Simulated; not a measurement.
# Changing one interface of Ni/hBN/Cu, part 2 of 9

Aim: how does a layer inserted at one face change the conductance of Ni/hBN/Cu? The lower electrode is Ni fcc(111), the upper one Cu fcc(111); the barrier is hBN sheets (three sheets in the relaxed core). In the first transport cell, after relaxation, the nearest pair of electrode and barrier is Ni–N at 2.11 Å, along the normal, at the lower face and Cu–N at 3.10 Å, along the normal, too long for a bond, at the upper one. A gap without bonds adds to the barrier. Added layers are forced onto the same net, whatever their own spacing. All share a net of side 2.489 Å, which strains the lower electrode by +0.0 %, the upper one by -3.0 % and the barrier by -0.8 %, against typed lattice constants near PBE's. The first steps treat the bulk electrodes alone.

PBE+D3(BJ) DFT, plane waves, PAW files (the session's first sound run).

So far: Set-up; Layer spacing of the electrode, electrode Ni fcc(111), spin collinear.

## (3) The strained electrode, electrode Cu fcc(111), spin none

System of this step: Cu. The structure is trigonal, space group R-3m (No. 166). The conventional cell has a = 2.489 Å, b = 2.489 Å, c = 6.421 Å, α = 90.00°, β = 90.00°, γ = 120.00°. Cu has 12 Cu at 2.49 to 2.58 Å nearest.

The electrode is held to the junction's net and relaxed along the normal; its spacing is used for the ideal lead layers.

Input file input.yaml:

```yaml
crystal:
  lattice:
    - [2.489, 0.0, 0.0]
    - [-1.2445, 2.15553723, 0.0]
    - [0.0, 0.0, 6.4207395547]
  atoms:
    - { symbol: Cu, position: [0.0, 0.0, 0.0] }
    - { symbol: Cu, position: [0.3333333333, 0.6666666667, 0.3333333333] }
    - { symbol: Cu, position: [0.6666666667, 0.3333333333, 0.6666666667] }
kpoints:
  mp_grid: { grid: [18, 18, 5] }
scf:
  occupations: { method: fermi_dirac, width: 0.1 }
  max_iter: 150
hamiltonian:
  xc: pbe
  dispersion: d3bj
relax:
  f_tol: 0.01
  max_steps: 40
  cell: { fix: [a, b, angles] }
```

Launch:

```console
$ dft run input.yaml --threads 4 --pin off --max-ram 12288MiB --backend cpu --events-out ev --progress --plain --runs-dir out
```

Numbers of over 12 decimals in the logs are rounded to 6 here.

The program printed:

```text
[...]
Crystal: 3 atoms, lattice volume = 34.448 Å³
Basis set: ecut = 420 eV, 639 PW (Γ), exchange–correlation on 36×36×90 points (8 copies of the dense FFT grid, shifted against one another)
Bands: 35, of which v1, the nominal top of the filled ones, is band 29 counted from 1 (28 counted from 0)
Symmetry: 36 space group operations
[...]
k-points: 165 of 1620
[...]
SCF iter   1: F=—  HF=-19877.273293 eV  |F-HF|=—  |Δ(HF+E_count)|=         —  Δρ=9.51e-4  dr2=1.21e-4  ethr=1.77e-3  ⟨swp⟩=5.2  Hψ=18922  notcnv=0  defer=62
[...]
SCF iter   6: F=-19877.273830 eV  HF=-19877.273830 eV  |F-HF|=3.39e-8  |Δ(HF+E_count)|=   1.40e-9  Δρ=1.05e-5  dr2=3.13e-8  ethr=1.75e-10  ⟨swp⟩=3.0  Hψ=21103  notcnv=0
SCF 1 converged in 6 iterations: F = -19877.273830 eV  dr2 = 3.13e-8
[...]
relax step   1: F+E_penalty+E_count = -19877.27383031 eV  Δ(F+E_penalty+E_count) = +0.000e0 eV  max|allowed force component| = 4.687e-27 eV/Å  Δτ_max = 0.0000 Å  P = -1.845 GPa  Ω = 34.448 Å³  fix = [a, b, alpha, beta, gamma]  reactions: a +1.598, b +1.598 GPa  (6 SCF iters, dr2 threshold 1.00e-7 eV, accepted)
Crystal: 3 atoms, lattice volume = 33.957 Å³
[...]
SCF iter   6: F=-19877.295466 eV  HF=-19877.295466 eV  |F-HF|=1.33e-8  |Δ(HF+E_count)|=   1.64e-7  Δρ=1.25e-5  dr2=4.59e-8  ethr=5.26e-10  ⟨swp⟩=4.0  Hψ=17977  notcnv=0
SCF 2 converged in 6 iterations: F = -19877.295466 eV  dr2 = 4.59e-8
relax step   2: F+E_penalty+E_count = -19877.29546600 eV  Δ(F+E_penalty+E_count) = -2.164e-2 eV  max|allowed force component| = 4.727e-27 eV/Å  Δτ_max = 0.0000 Å  P = +0.202 GPa  Ω = 33.957 Å³  energy of the carried Pulay correction = +3.868e-4 eV  fix = [a, b, alpha, beta, gamma]  reactions: a +2.831, b +2.831 GPa  (6 SCF iters, dr2 threshold 3.00e-7 eV, accepted)
Crystal: 3 atoms, lattice volume = 33.281 Å³
Basis set: ecut = 420 eV, 627 PW (Γ), exchange–correlation on 36×36×90 points (8 copies of the dense FFT grid, shifted against one another)
[...]
SCF iter   6: F=-19877.305355 eV  HF=-19877.305355 eV  |F-HF|=3.41e-9  |Δ(HF+E_count)|=   2.28e-7  Δρ=1.85e-5  dr2=9.30e-8  ethr=5.26e-10  ⟨swp⟩=4.0  Hψ=19862  notcnv=0
SCF 3 converged in 6 iterations: F = -19877.305355 eV  dr2 = 9.30e-8
relax step   3: F+E_penalty+E_count = -19877.30535468 eV  Δ(F+E_penalty+E_count) = -9.889e-3 eV  max|allowed force component| = 2.931e-27 eV/Å  Δτ_max = 0.0000 Å  P = +3.473 GPa  Ω = 33.281 Å³  energy of the carried Pulay correction = +9.300e-4 eV  fix = [a, b, alpha, beta, gamma]  reactions: a +4.818, b +4.818 GPa  (6 SCF iters, dr2 threshold 3.00e-7 eV, accepted)
[...]
relax step   4: F+E_penalty+E_count = -19877.30548587 eV  Δ(F+E_penalty+E_count) = -1.312e-4 eV  max|allowed force component| = 2.510e-26 eV/Å  Δτ_max = 0.0000 Å  P = +3.002 GPa  Ω = 33.372 Å³  energy of the carried Pulay correction = +8.564e-4 eV  fix = [a, b, alpha, beta, gamma]  reactions: a +4.530, b +4.530 GPa  (6 SCF iters, dr2 threshold 3.00e-7 eV, accepted)
[...]
relax step   5: F+E_penalty+E_count = -19877.30549180 eV  Δ(F+E_penalty+E_count) = -5.928e-6 eV  max|allowed force component| = 1.526e-28 eV/Å  Δτ_max = 0.0000 Å  P = +3.033 GPa  Ω = 33.366 Å³  energy of the carried Pulay correction = +8.613e-4 eV  fix = [a, b, alpha, beta, gamma]  reactions: a +4.549, b +4.549 GPa  (6 SCF iters, dr2 threshold 7.73e-9 eV, accepted)
[...]
relax step   6: F+E_penalty+E_count = -19877.30438125 eV  Δ(F+E_penalty+E_count) = +1.111e-3 eV  max|allowed force component| = 3.868e-29 eV/Å  Δτ_max = 0.0000 Å  P = +3.071 GPa  Ω = 33.366 Å³  fix = [a, b, alpha, beta, gamma]  reactions: a +4.574, b +4.574 GPa  stress off target by 6.54e-2 GPa on what of the cell is left free  SCF on the basis re-selected at this cell (its energy is not comparable with the rows above)  (6 SCF iters)
[...]
relax step   7: F+E_penalty+E_count = -19877.30437619 eV  Δ(F+E_penalty+E_count) = +5.063e-6 eV  max|allowed force component| = 7.480e-29 eV/Å  Δτ_max = 0.0000 Å  P = +3.034 GPa  Ω = 33.373 Å³  energy of the carried Pulay correction = -6.524e-6 eV  fix = [a, b, alpha, beta, gamma]  reactions: a +4.551, b +4.551 GPa  (6 SCF iters, dr2 threshold 1.07e-8 eV, accepted)
[...]
SCF iter   8: F=-19877.304383 eV  HF=-19877.304383 eV  |F-HF|=0.00e0  |Δ(HF+E_count)|=  3.64e-12  Δρ=4.82e-10  dr2=3.90e-17  ethr=1.00e-12  ⟨swp⟩=1.8  Hψ=13748  notcnv=0
SCF 8 converged in 8 iterations: F = -19877.304383 eV  dr2 = 3.90e-17
relax step   8: F+E_penalty+E_count = -19877.30438291 eV  Δ(F+E_penalty+E_count) = -6.725e-6 eV  max|allowed force component| = 4.488e-29 eV/Å  Δτ_max = 0.0000 Å  P = +3.034 GPa  Ω = 33.373 Å³  fix = [a, b, alpha, beta, gamma]  reactions: a +4.551, b +4.551 GPa  stress off target by 4.28e-5 GPa on what of the cell is left free  SCF on the basis re-selected at this cell (its energy is not comparable with the rows above)  (8 SCF iters)
basis re-selected at this cell: Δ(F+E_penalty+E_count) = -6.725e-6 eV, ΔP = -0.000 GPa vs the last step (what re-selecting the basis moved, of the pressure what is left beyond the Pulay correction that the steps carried, after the strain that the cell walked since its last selection, with what the two solves' SCF thresholds leave and, on support functions, any second-order correction that the steps lacked; it is no m [...]
SCF converged after 8 iterations
Free energy (F): -19877.304383 eV
[...]
Internal energy: -19877.274622 eV  (E = F + TS)
E sigma→0 (E₀):  -19877.289502 eV
Entropy (-TS):   -0.029761 eV (-9.920 meV/atom)
Fermi energy:    18.128643 eV
[...]
--- Stress (GPa, compression-positive) ---
        4.551129      -0.000000       0.000000
       -0.000000       4.551129      -0.000000
       -0.000000      -0.000000      -0.000043
  P = ⅓ Tr σ = 3.0341 GPa (30.341 kbar)
--- Relaxed structure (6 steps of the walk, 6 accepted, 2 SCFs on fresh bases) ---
[...]
cell:  # Å, volume = 33.3729 Å³
    - [2.489000, 0, 0]
    - [-1.244500, 2.155537, 0]
    - [0, 0, 6.220327]
  atoms:
    - { symbol: Cu, position: [0, 0, 0] }
    - { symbol: Cu, position: [0.333333, 0.666667, 0.333333] }
    - { symbol: Cu, position: [0.666667, 0.333333, 0.666667] }
```

Wall time 25 s (4 threads of Intel Xeon Platinum 8259CL at 2.50GHz (Skylake/Cascade Lake), shared host); peak memory 0.54 GiB; 93 s of CPU time.

Relaxation path:

| step | energy less that of the first step (eV) | largest force component (eV/Å) | pressure (GPa) | volume (Å³) |
| --- | --- | --- | --- | --- |
| 1 | 0.0000 | 0.0000 | -1.84 | 34.45 |
| 2 | -0.0216 | 0.0000 | 0.20 | 33.96 |
| 3 | -0.0315 | 0.0000 | 3.47 | 33.28 |
| 4 | -0.0317 | 0.0000 | 3.00 | 33.37 |
| 5 | -0.0317 | 0.0000 | 3.03 | 33.37 |
| 6* | -0.0306 | 0.0000 | 3.07 | 33.37 |
| 7 | -0.0305 | 0.0000 | 3.03 | 33.37 |
| 8* | -0.0306 | 0.0000 | 3.03 | 33.37 |

Relaxation steps marked * repeat the geometry before them on a plane-wave basis chosen anew for their cell, so energy and pressure can jump there.

Forces are held to the 36 operations that the run works with; a distortion that breaks them can't arise in this run.

| conventional cell, symmetrised | before | after | change |
| --- | --- | --- | --- |
| a (Å) | 2.489 | 2.489 | -0.0 % |
| b (Å) | 2.489 | 2.489 | -0.0 % |
| c (Å) | 6.421 | 6.220 | -3.1 % |
| volume (Å³/atom) | 11.48 | 11.12 | -3.1 % |

The relaxed structure:

```xyz
3
Lattice="2.4890 0.0000 0.0000 -1.2445 2.1555 0.0000 0.0000 0.0000 6.2203" Properties=species:S:1:pos:R:3 pbc="T T T"
Cu    0.0000    0.0000    0.0000
Cu    0.0000    1.4370    2.0734
Cu    1.2445    0.7185    4.1469
```

Numbers from this step:

- free energy: -19877.3044 eV
- Fermi energy: 18.13 eV
- pressure: 3.034 GPa

(Part 2 of 9 ends here.)

[Logs are printed without paths, hosts, clocks, repeated set-up lines and the standing remarks that a program may print on its own settings, such as how far it seeks lower states.]

[Hosts, paths, dates, database ids (printed as entryN), source tags and the programs' standing remarks are cut or masked in the printed files.]
